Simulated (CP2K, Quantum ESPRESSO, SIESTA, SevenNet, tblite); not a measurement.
# Pressure against volume in Zr2CO2 MXene/Bi2Te3 quintuple layer periodic stack (55 atoms), SevenNet 0

The cell holds 55 atoms: 7 C, 14 Zr, 14 O, 12 Te and 8 Bi. Its edges and angles: a = 8.759 Å, b = 8.759 Å, c = 18.610 Å, α = 90.0°, β = 90.0°, γ = 120.0°. 7 cells of Zr2CO2 MXene (a = 3.31 Å, strained +0.01 %) and 4 cells of Bi2Te3 quintuple layer (a = 4.38 Å, -0.01 %) on one hexagonal cell, twist 40.89 deg; facing planes 3.34, 3.17 Å apart; periodic along z; displaced by a Gaussian of 0.01 Å. Then the atoms were relaxed with SevenNet 0 in the fixed cell. Regions: layer 1, 35 atoms (7 C, 14 Zr and 14 O); layer 2, 20 atoms (12 Te and 8 Bi).

Calculated with SevenNet 0: SevenNet 0, trained on PBE(+U) plane-wave data, no dispersion term. The unchanged cell has V0 = 22.480 Å³ an atom and P0 = 1.393 GPa. It is scaled evenly, and SevenNet 0 relaxes the atoms at each volume before the single point.

| volume (Å³/atom) | pressure (GPa) |
| --- | --- |
| 21.131 | 5.474 |
| 21.805 | 3.205 |
| 23.154 | ? |
| 23.829 | -1.612 |

Task: Fit a second-order expansion in ln V to the rows given and interpolate to the withheld row.

Worked fit:

To second order in u = ln(V/V0), P = P0 − B u + ½ B B′ u², with B the bulk modulus at V0 and B′ its pressure derivative. So v = (P − P0)/u is a line in u, with intercept −B and slope ½ B B′.

| u | v (GPa) |
| --- | --- |
| -0.0618754 | -65.9503 |
| -0.0304592 | -59.4796 |
| 0.0582689 | -51.5764 |

With n = 3: mean u = -0.0113552, mean v = -59.0021, Σ(u − ū)² = 0.0077648, Σ(u − ū)(v − v̄) = 0.87715. Slope b = 0.87715 / 0.0077648 = 112.97; intercept a = v̄ − b ū = -57.719.

So B = 57.7 GPa and B′ = 2b/B = 3.9. At the withheld volume u = 0.02956, v = a + b u = -54.38 GPa, and P = P0 + u v.

Prediction at 23.154: -0.2145 GPa. The run gave -0.2151 GPa, so the fit is high by 5.9e-4 GPa (0.0083 % of the range of the table).

B′ = 3.9 rests on three points. Among the rows given, the largest miss of the fit is at 21.131, by 0.077 GPa (1.1 % of the range of the table).

Limits: Static cells at zero temperature, with the cell shape held. The cell is layered, and even scaling strains the stiff bonds in the layers as much as the soft gap between them, so this isn't its hydrostatic bulk modulus, which the soft gap would lower.

Measured cost of this study's runs, whether or not they are used above (Zr14Bi8Te12C7O14, 55 atoms), on shared hosts:

| program | run | level | k-mesh | basis | hardware | runs | wall time |
| --- | --- | --- | --- | --- | --- | --- | --- |
| Quantum ESPRESSO's pw.x | SCF | PBE+D3(BJ) | 1×1×1 | – | 4 MPI ranks of Arm Neoverse V1 | 5 | 8.8 to 11 min each |

[Hosts, paths, dates, database ids (printed as entryN), source tags and the programs' standing remarks are cut or masked in the printed files.]

[This study's Quantum ESPRESSO runs used version 7.5.]
